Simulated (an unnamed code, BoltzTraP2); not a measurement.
## CO2 (invented, CdI2 type): band edges, effective masses and transport

Wanted: the gap, valleys, effective masses and constant-relaxation-time transport of CO2 (invented, CdI2 type).

Method: DFT PBEsol, scalar-relativistic, plane waves, PAW, in the unnamed code.

## Step 1: Set-up

It takes space group P-3m1 (No. 164, trigonal). The conventional cell has a = 2.263 Å, b = 2.263 Å, c = 4.748 Å, α = 90.00°, β = 90.00°, γ = 120.00°. C has 6 O at 1.60 Å nearest. Nearest to O lie 3 C at 1.60 Å. Farther neighbours and most contacts between anions are not listed.

## Step 2: A first look on a coarse mesh

A coarse mesh with broad smearing shows cheaply whether there is a gap and how far the cell is from rest. The later settings follow from it.

Contents of input.yaml:

```yaml
crystal:
  lattice:
    - [2.26274, 0.0, 0.0]
    - [-1.13137, 1.95959, 0.0]
    - [0.0, 0.0, 4.74752]
  atoms:
    - { symbol: C, position: [0.0, 0.0, 0.0] }
    - { symbol: O, position: [0.333333, 0.666667, 0.194577] }
    - { symbol: O, position: [0.666667, 0.333333, 0.805423] }
kpoints:
  mp_grid: { grid: [9, 9, 4] }
hamiltonian:
  xc: pbesol
scf:
  occupations: { method: gaussian, width: 0.1 }
output:
  forces: true
  stress: true
  eigenvalues: true
```

Launch:

```console
$ dft run input.yaml --threads 2 --pin off --max-ram 5120MiB --backend cpu --events-out ev --progress --plain --runs-dir out
```

Numbers of over 12 decimals in the logs are rounded to 6 here.

What it wrote:

```text
Warning: the atoms were moved onto the symmetric positions of the space group found under crystal.symmetry.tolerance 1.0e-5 (fractional; no operation is sought that the atoms, as they stand in a round, miss by more than twice it, and no atom is moved by as much as it), and the run uses the moved positions. Before a round's move an operation carried an atom to 2.26e-6 Å from where it should land, the largest such dist [...]
Engine: dft, aarch64-unknown-linux-gnu
Pseudopotentials: kind: paw
Pseudopotential: C, paw, valence charge 4, recommended cutoff 420 eV (normal), C.paw
Pseudopotential: O, paw, valence charge 6, recommended cutoff 420 eV (normal), O.paw
Functional definition: PBEsol
  exchange = pbesol_x
  correlation = pbesol_c
Crystal: 3 atoms, lattice volume = 21.051 Å³
Basis set: ecut = 420 eV, 411 PW (Γ), exchange–correlation on 32×32×64 points (8 copies of the dense FFT grid, shifted against one another)
Bands: 12, of which v1, the nominal top of the filled ones, is band 8 counted from 1 (7 counted from 0)
Symmetry: 12 space group operations
Space group: P-3m1 (ITA 164), of the structure as read, at distance tolerance 2.8e-5 Å
k-points: 43 of 324
Non-local potential: C, projectors of the file, l = 0: 2, l = 1: 2, l = 2: 1
Non-local potential: O, projectors of the file, l = 0: 2, l = 1: 2, l = 2: 1
PAW form: soft (Blöchl's): semilocal exchange-correlation on the pseudo side does not see the compensation charge
PAW frozen core: C, regenerated for the run's functional, and the local potential with it (the file was generated under x = pbe(κ = 0.804, μ = 0.219515), c = pbe(β = 0.066725))
PAW frozen core: O, regenerated for the run's functional, and the local potential with it (the file was generated under x = pbe(κ = 0.804, μ = 0.219515), c = pbe(β = 0.066725))
PAW one-centre angular grid: C, 110 points (default); XC on 64 Gauss nodes
PAW one-centre angular grid: O, 110 points (default); XC on 64 Gauss nodes
Initial density: superposition of atomic densities (neutral atoms: chi_scale 0, normalization atom), corrected by the library's trained network
Initial wavefunctions: pseudopotential atomic-orbital guess
Functional: x = pbesol(κ = 0.804, μ = 0.123457), c = pbesol(β = 0.046)
SCF iter   1: F=—  HF=-1362.308089 eV  |F-HF|=—  |Δ(HF+E_count)|=         —  Δρ=1.74e-2  dr2=5.53e-2  ethr=1.77e-3  ⟨swp⟩=5.8  Hψ=3227  notcnv=0
preconditioner: auto → none  [insulator: Δε(μ)=4.496 eV  Ē_g=17.297 eV  σ=0.100 eV  W_gap=1.00  n_scr=2 (ndim 8)  ℏωp=32.4 eV  f_vac=0.124  D(μ)=0.00/eV (n_scr^D=0)  ε∞_Penn≈4.5]
SCF iter   2: F=—  HF=-1362.300694 eV  |F-HF|=—  |Δ(HF+E_count)|=   7.40e-3  Δρ=1.23e-2  dr2=2.98e-2  ethr=3.45e-4  ⟨swp⟩=2.2  Hψ=1165  notcnv=0
SCF iter   3: F=—  HF=-1362.294138 eV  |F-HF|=—  |Δ(HF+E_count)|=   6.56e-3  Δρ=4.02e-3  dr2=1.54e-3  ethr=1.86e-4  ⟨swp⟩=2.7  Hψ=856  notcnv=0
SCF iter   4: F=—  HF=-1362.294083 eV  |F-HF|=—  |Δ(HF+E_count)|=   5.49e-5  Δρ=7.14e-4  dr2=4.22e-5  ethr=9.63e-6  ⟨swp⟩=2.7  Hψ=863  notcnv=0
SCF iter   5: F=—  HF=-1362.294085 eV  |F-HF|=—  |Δ(HF+E_count)|=   1.29e-6  Δρ=1.02e-4  dr2=8.91e-7  ethr=2.64e-7  ⟨swp⟩=2.4  Hψ=835  notcnv=0
SCF iter   6: F=-1362.294086 eV  HF=-1362.294086 eV  |F-HF|=5.04e-8  |Δ(HF+E_count)|=   1.11e-6  Δρ=2.45e-5  dr2=3.71e-8  ethr=6.25e-10  ⟨swp⟩=7.5  Hψ=2879  notcnv=0
SCF 1 converged in 6 iterations: F = -1362.294086 eV  dr2 = 3.71e-8
  greatest PAW one-centre occupation: 0.882 electrons in one spin orbital (limit 2), on the O atom at site 2 (counted from 0), in its partial waves of l = 0
SCF converged after 6 iterations
Free energy (F): -1362.294086 eV
Harris-Foulkes:  -1362.294086 eV  (|F-HF|=5.04e-8)
Internal energy: -1362.294086 eV  (E = F + TS)
E sigma→0 (E₀):  -1362.294086 eV
Fermi energy:    9.441537 eV
--- Per-component energies (eV) ---
  E_band       = -27.463418
  E_kinetic    = 439.943711
  E_local      = -967.983999  (includes V_loc(G=0)·N_el)
  E_nonlocal   = 122.023955
  E_hartree    = 350.445340
  E_xc         = -193.176465
  E_vxc        = -246.142668  (∫ρ·V_xc dr)
  E_paw        = -398.321046  (= ΣΔE_a)
  E_vpaw       = -76.198260  (= ΣTr[D̂ρ^β])
  E_aug_tail   = 0.004795  (compensation charges beyond the density's cutoff)
  E_ewald      = -715.322053
  E_core_change = 0.091676  (= ΣΔE_core)
  E_smearing   = -0.000000  (= −TS)
  E_closure    = -0.000000  (closes the sum)
  Σ components = -1362.294086   (vs F -1362.294086, Δ=0.00e0)
--- Forces (eV/Å), atoms counted from 1 ---
  atom   1  C      0.00000000     0.00000000     0.00000000
  atom   2  O     -0.00000000     0.00000000    -1.94181433
  atom   3  O     -0.00000000    -0.00000000     1.94181433
  max |Σ_I F_I| component: 2.22e-16 eV/Å
--- Stress (GPa, compression-positive) ---
       32.611299       0.000000       0.000000
        0.000000      32.611299      -0.000000
        0.000000      -0.000000     -25.254334
  P = ⅓ Tr σ = 13.3228 GPa (133.228 kbar)
--- Band table (eV; the first three rows and the last of 43) ---
  k-point 0: bands = [... 4 lower, 5.7395, 5.7395, 6.8977, 6.8977, 14.0266, 14.3484, 14.3484, 14.4286]
  k-point 1: bands = [... 4 lower, 5.7384, 5.7384, 6.9029, 6.9029, 14.3417, 14.3417, 14.3593, 14.5512]
  k-point 2: bands = [... 4 lower, 5.7354, 5.7354, 6.9069, 6.9069, 14.3343, 14.3343, 14.3954, 14.9504]
  k-point 42: bands = [... 4 lower, -0.7999, -0.7130, 5.7164, 5.7164, 13.6581, 16.7346, 16.7346, 17.7275]
```

Elapsed: 0.54 s, on 2 threads of Arm Neoverse V1, shared host; peak memory 0.25 GiB; 0.93 s of CPU time.

A gap read on the k-mesh alone can miss the band edges.

This step gave:

* free energy: -1362.2941 eV
* pressure: 13.32 GPa
* energy per atom: -454.0980 eV
* volume per atom: 7.017 Å³
* VBM k: 0, 0.1111, -0.25
* CBM k: 0, 0.4444, -0.25
* gap on the ground-state mesh: 4.574 eV
* direct gap on the ground-state mesh: 5.257 eV

Force by atom:

| atom | x (eV/Å) | y (eV/Å) | z (eV/Å) | size |
| --- | --- | --- | --- | --- |
| C1 | 0.00 | 0.00 | 0.00 | 0.00 |
| O2 | 0.00 | 0.00 | -1.94 | 1.94 |
| O3 | 0.00 | 0.00 | 1.94 | 1.94 |

The cell starts compressed (13.3 GPa), and the mesh shows a gap of 4.57 eV.

## Step 3: Rough relaxation

The start is far from rest, so a rough relaxation on the coarse mesh comes first.

input.yaml: that of step 2 with these lines changed.

```diff
@@ -19 +19,6 @@
   eigenvalues: true
+relax:
+  adjacent_minimum: "off"
+  f_tol: 0.05
+  max_steps: 80
+  cell: { stress_tol: 0.5 }
```

What it wrote:

```text
[...]
Crystal: 3 atoms, lattice volume = 21.051 Å³
Basis set: ecut = 420 eV, 411 PW (Γ), exchange–correlation on 32×32×64 points (8 copies of the dense FFT grid, shifted against one another)
Bands: 12, of which v1, the nominal top of the filled ones, is band 8 counted from 1 (7 counted from 0)
Symmetry: 12 space group operations
[...]
k-points: 43 of 324
[...]
SCF iter   1: F=—  HF=-1362.308089 eV  |F-HF|=—  |Δ(HF+E_count)|=         —  Δρ=1.74e-2  dr2=5.53e-2  ethr=1.77e-3  ⟨swp⟩=5.8  Hψ=3227  notcnv=0
[...]
SCF iter   6: F=-1362.294086 eV  HF=-1362.294086 eV  |F-HF|=5.04e-8  |Δ(HF+E_count)|=   1.11e-6  Δρ=2.45e-5  dr2=3.71e-8  ethr=6.25e-10  ⟨swp⟩=7.5  Hψ=2879  notcnv=0
SCF 1 converged in 6 iterations: F = -1362.294086 eV  dr2 = 3.71e-8
[...]
relax step   1: F+E_penalty+E_count = -1362.29408571 eV  Δ(F+E_penalty+E_count) = +0.000e0 eV  max|allowed force component| = 1.942e0 eV/Å  Δτ_max = 0.0000 Å  P = +13.323 GPa  Ω = 21.051 Å³  (6 SCF iters, dr2 threshold 1.00e-7 eV, accepted)
Crystal: 3 atoms, lattice volume = 23.343 Å³
Basis set: ecut = 420 eV, 449 PW (Γ), exchange–correlation on 32×32×64 points (8 copies of the dense FFT grid, shifted against one another)
[...]
iter 1 solved again at ethr=2.86e-4 eV; its pass at ethr=3.10e-3 eV (dr2=4.58e-2 eV) is discarded
[...]
SCF iter   6: F=-1362.493447 eV  HF=-1362.493447 eV  |F-HF|=1.33e-8  |Δ(HF+E_count)|=   6.22e-7  Δρ=1.12e-5  dr2=1.11e-8  ethr=1.87e-9  ⟨swp⟩=7.0  Hψ=2809  notcnv=0
SCF 2 converged in 6 iterations: F = -1362.493447 eV  dr2 = 1.11e-8
[...]
relax step   2: F+E_penalty+E_count = -1362.49344744 eV  Δ(F+E_penalty+E_count) = -1.994e-1 eV  max|allowed force component| = 7.777e-1 eV/Å  Δτ_max = 0.0921 Å  P = +0.826 GPa  Ω = 23.343 Å³  energy of the carried Pulay correction = -1.876e-2 eV  (6 SCF iters, dr2 threshold 3.00e-7 eV, accepted)
Crystal: 3 atoms, lattice volume = 22.374 Å³
[...]
SCF iter   6: F=-1362.517970 eV  HF=-1362.517970 eV  |F-HF|=4.09e-9  |Δ(HF+E_count)|=   1.26e-7  Δρ=6.52e-6  dr2=3.32e-9  ethr=7.52e-10  ⟨swp⟩=2.7  Hψ=1890  notcnv=0
SCF 3 converged in 6 iterations: F = -1362.517970 eV  dr2 = 3.32e-9
relax step   3: F+E_penalty+E_count = -1362.51797030 eV  Δ(F+E_penalty+E_count) = -2.452e-2 eV  max|allowed force component| = 1.696e-1 eV/Å  Δτ_max = 0.0410 Å  P = +2.294 GPa  Ω = 22.374 Å³  energy of the carried Pulay correction = -1.107e-2 eV  (6 SCF iters, dr2 threshold 3.00e-7 eV, accepted)
[... from here on, the SCF cycles and remarks between the steps are left out ...]
relax step   4: F+E_penalty+E_count = -1362.51750939 eV  Δ(F+E_penalty+E_count) = +4.609e-4 eV  max|allowed force component| = 8.665e-2 eV/Å  Δτ_max = 0.0050 Å  P = +1.326 GPa  Ω = 22.575 Å³  energy of the carried Pulay correction = -1.270e-2 eV  (4 SCF iters, dr2 threshold 3.00e-7 eV, accepted)
relax step   5: F+E_penalty+E_count = -1362.51706827 eV  Δ(F+E_penalty+E_count) = +4.411e-4 eV  max|allowed force component| = 4.328e-3 eV/Å  Δτ_max = 0.0001 Å  P = -0.021 GPa  Ω = 22.686 Å³  energy of the carried Pulay correction = -1.358e-2 eV  (5 SCF iters, dr2 threshold 3.00e-7 eV, accepted)
relax step   6: F+E_penalty+E_count = -1362.53760312 eV  Δ(F+E_penalty+E_count) = -2.053e-2 eV  max|allowed force component| = 2.828e-3 eV/Å  Δτ_max = 0.0000 Å  P = +1.451 GPa  Ω = 22.686 Å³  stress off target by 1.62e0 GPa  SCF on the basis re-selected at this cell (its energy is not comparable with the rows above)  (6 SCF iters)
relax step   7: F+E_penalty+E_count = -1362.53590282 eV  Δ(F+E_penalty+E_count) = +1.700e-3 eV  max|allowed force component| = 3.171e-3 eV/Å  Δτ_max = 0.0123 Å  P = +0.325 GPa  Ω = 23.086 Å³  energy of the carried Pulay correction = -3.718e-3 eV  (5 SCF iters, dr2 threshold 3.00e-7 eV, accepted)
relax step   8: F+E_penalty+E_count = -1362.53998253 eV  Δ(F+E_penalty+E_count) = -4.080e-3 eV  max|allowed force component| = 3.344e-3 eV/Å  Δτ_max = 0.0000 Å  P = +0.450 GPa  Ω = 23.086 Å³  stress off target by 7.67e-1 GPa  SCF on the basis re-selected at this cell (its energy is not comparable with the rows above)  (5 SCF iters)
relax step   9: F+E_penalty+E_count = -1362.53706207 eV  Δ(F+E_penalty+E_count) = +2.920e-3 eV  max|allowed force component| = 1.940e-2 eV/Å  Δτ_max = 0.0159 Å  P = +0.083 GPa  Ω = 23.534 Å³  energy of the carried Pulay correction = -4.244e-3 eV  (5 SCF iters, dr2 threshold 3.00e-7 eV, accepted)
relax step  10: F+E_penalty+E_count = -1362.54161270 eV  Δ(F+E_penalty+E_count) = -4.551e-3 eV  max|allowed force component| = 1.825e-2 eV/Å  Δτ_max = 0.0000 Å  P = +0.185 GPa  Ω = 23.534 Å³  stress off target by 7.34e-1 GPa  SCF on the basis re-selected at this cell (its energy is not comparable with the rows above)  (5 SCF iters)
relax step  11: F+E_penalty+E_count = -1362.53908501 eV  Δ(F+E_penalty+E_count) = +2.528e-3 eV  max|allowed force component| = 1.487e-2 eV/Å  Δτ_max = 0.0119 Å  P = +0.069 GPa  Ω = 23.874 Å³  energy of the carried Pulay correction = -3.189e-3 eV  (5 SCF iters, dr2 threshold 3.00e-7 eV, accepted)
relax step  12: F+E_penalty+E_count = -1362.54284047 eV  Δ(F+E_penalty+E_count) = -3.755e-3 eV  max|allowed force component| = 1.412e-2 eV/Å  Δτ_max = 0.0000 Å  P = +0.143 GPa  Ω = 23.874 Å³  stress off target by 5.41e-1 GPa  SCF on the basis re-selected at this cell (its energy is not comparable with the rows above)  (5 SCF iters)
relax step  13: F+E_penalty+E_count = -1362.54066473 eV  Δ(F+E_penalty+E_count) = +2.176e-3 eV  max|allowed force component| = 7.983e-3 eV/Å  Δτ_max = 0.0098 Å  P = +0.068 GPa  Ω = 24.163 Å³  energy of the carried Pulay correction = -2.589e-3 eV  (5 SCF iters, dr2 threshold 3.00e-7 eV, accepted)
[...]
SCF iter   5: F=-1362.543122 eV  HF=-1362.543122 eV  |F-HF|=1.53e-10  |Δ(HF+E_count)|=   2.50e-9  Δρ=1.34e-6  dr2=1.10e-10  ethr=1.87e-11  ⟨swp⟩=5.6  Hψ=2162  notcnv=0
SCF 14 converged in 5 iterations: F = -1362.543122 eV  dr2 = 1.10e-10
relax step  14: F+E_penalty+E_count = -1362.54312234 eV  Δ(F+E_penalty+E_count) = -2.458e-3 eV  max|allowed force component| = 7.194e-3 eV/Å  Δτ_max = 0.0000 Å  P = +0.119 GPa  Ω = 24.163 Å³  stress off target by 3.51e-1 GPa  SCF on the basis re-selected at this cell (its energy is not comparable with the rows above)  (5 SCF iters)
[...]
SCF converged after 5 iterations
Free energy (F): -1362.543122 eV
[...]
Internal energy: -1362.543122 eV  (E = F + TS)
E sigma→0 (E₀):  -1362.543122 eV
Fermi energy:    7.180922 eV
[...]
--- Forces (eV/Å), atoms counted from 1 ---
  atom   1  C      0.00000000     0.00000000     0.00000000
  atom   2  O      0.00000000    -0.00000000     0.00719380
  atom   3  O     -0.00000000     0.00000000    -0.00719380
  max |Σ_I F_I| component: 7.40e-17 eV/Å
--- Stress (GPa, compression-positive) ---
        0.002372      -0.000000      -0.000000
       -0.000000       0.002372      -0.000000
       -0.000000      -0.000000       0.351128
  P = ⅓ Tr σ = 0.1186 GPa (1.186 kbar)
--- Band table (eV; the first three rows and the last of 43) ---
  k-point 0: bands = [... 4 lower, 3.0606, 3.8540, 4.2942, 4.2942, 11.1436, 11.1831, 12.0232, 12.0232]
  k-point 1: bands = [... 4 lower, 3.0594, 3.4833, 4.2947, 4.2947, 11.1367, 11.4718, 12.0204, 12.0204]
  k-point 2: bands = [... 4 lower, 3.0594, 3.1081, 4.2965, 4.2965, 11.1377, 11.7472, 12.0181, 12.0181]
  k-point 42: bands = [... 4 lower, -2.4842, -2.2095, 4.0883, 4.0883, 11.8107, 15.1576, 15.1576, 15.4364]
--- Relaxed structure (9 steps of the walk, 9 accepted, 5 SCFs on fresh bases) ---
  F+E_penalty+E_count = -1362.54312234 eV   max|allowed force component| = 7.194e-3 eV/Å   (the final SCF, on the basis selected at the relaxed cell)
  cell:  # Å, volume = 24.1628 Å³
    - [2.345082, 0, 1.7591433054956745e-17]
    - [-1.172541, 2.030900, -8.795716527478311e-18]
    - [3.6909095663713806e-17, 0, 5.073428]
  atoms:
    - { symbol: C, position: [0, 0, -3.6539571733806433e-19] }
    - { symbol: O, position: [0.333333, 0.666667, 0.172254] }
    - { symbol: O, position: [0.666667, 0.333333, 0.827746] }
```

The job ended after 8 s (2 threads; peak memory 0.27 GiB; 14 s of CPU time).

Step by step:

| step | energy less that of the first step (eV) | largest force component (eV/Å) | pressure (GPa) | volume (Å³) |
| --- | --- | --- | --- | --- |
| 1 | 0.0000 | 1.9418 | 13.32 | 21.05 |
| 2 | -0.1994 | 0.7777 | 0.83 | 23.34 |
| 3 | -0.2239 | 0.1696 | 2.29 | 22.37 |
| 4 | -0.2234 | 0.0866 | 1.33 | 22.58 |
| 5 | -0.2230 | 0.0043 | -0.02 | 22.69 |
| 6* | -0.2435 | 0.0028 | 1.45 | 22.69 |
| 7 | -0.2418 | 0.0032 | 0.32 | 23.09 |
| 8* | -0.2459 | 0.0033 | 0.45 | 23.09 |
| 9 | -0.2430 | 0.0194 | 0.08 | 23.53 |
| 10* | -0.2475 | 0.0182 | 0.19 | 23.53 |
| 11 | -0.2450 | 0.0149 | 0.07 | 23.87 |
| 12* | -0.2488 | 0.0141 | 0.14 | 23.87 |
| 13 | -0.2466 | 0.0080 | 0.07 | 24.16 |
| 14* | -0.2490 | 0.0072 | 0.12 | 24.16 |

Relaxation steps marked * repeat the geometry before them on a plane-wave basis chosen anew for their cell, so energy and pressure can jump there.

The run keeps the 12 symmetry operations that it works with, so distortions that break them were not tested.

| conventional cell, symmetrised | before | after | change |
| --- | --- | --- | --- |
| a (Å) | 2.263 | 2.345 | +3.6 % |
| b (Å) | 2.263 | 2.345 | +3.6 % |
| c (Å) | 4.748 | 5.073 | +6.9 % |
| volume (Å³/atom) | 7.02 | 8.05 | +14.8 % |

The atoms that moved most (Å, as changes of fractional coordinates times the final cell):

| atom | dx | dy | dz | length |
| --- | --- | --- | --- | --- |
| O3 | 0.000 | 0.000 | 0.113 | 0.113 |
| O2 | 0.000 | 0.000 | -0.113 | 0.113 |

Final coordinates:

```
C O
1.0
     2.34508    0.00000    0.00000
    -1.17254    2.03090    0.00000
     0.00000    0.00000    5.07343
C O
1 2
Direct
  0.00000 0.00000 0.00000
  0.33333 0.66667 0.17225
  0.66667 0.33333 0.82775
```

This step gave:

```
free energy                         : -1362.5431 eV
pressure                            : 0.1186 GPa
energy per atom                     : -454.1810 eV
volume per atom                     : 8.054 Å³
VBM k                               : 0.2222, 0.2222, 0
gap on the ground-state mesh        : 4.852 eV
direct gap on the ground-state mesh : 5.245 eV
```

The relaxation ends with a largest force component of 0.0072 eV/Å and a pressure of 0.12 GPa.

(Continued in part 2 of 4.)

[Launcher and loader lines and one remark on files are left out of these logs.]

[Logs are printed without paths, hosts, clocks, repeated set-up lines and the standing remarks that a program may print on its own settings, such as how far it seeks lower states.]

[Hosts, paths, dates, database ids (printed as entryN), source tags and the programs' standing remarks are cut or masked in the printed files.]
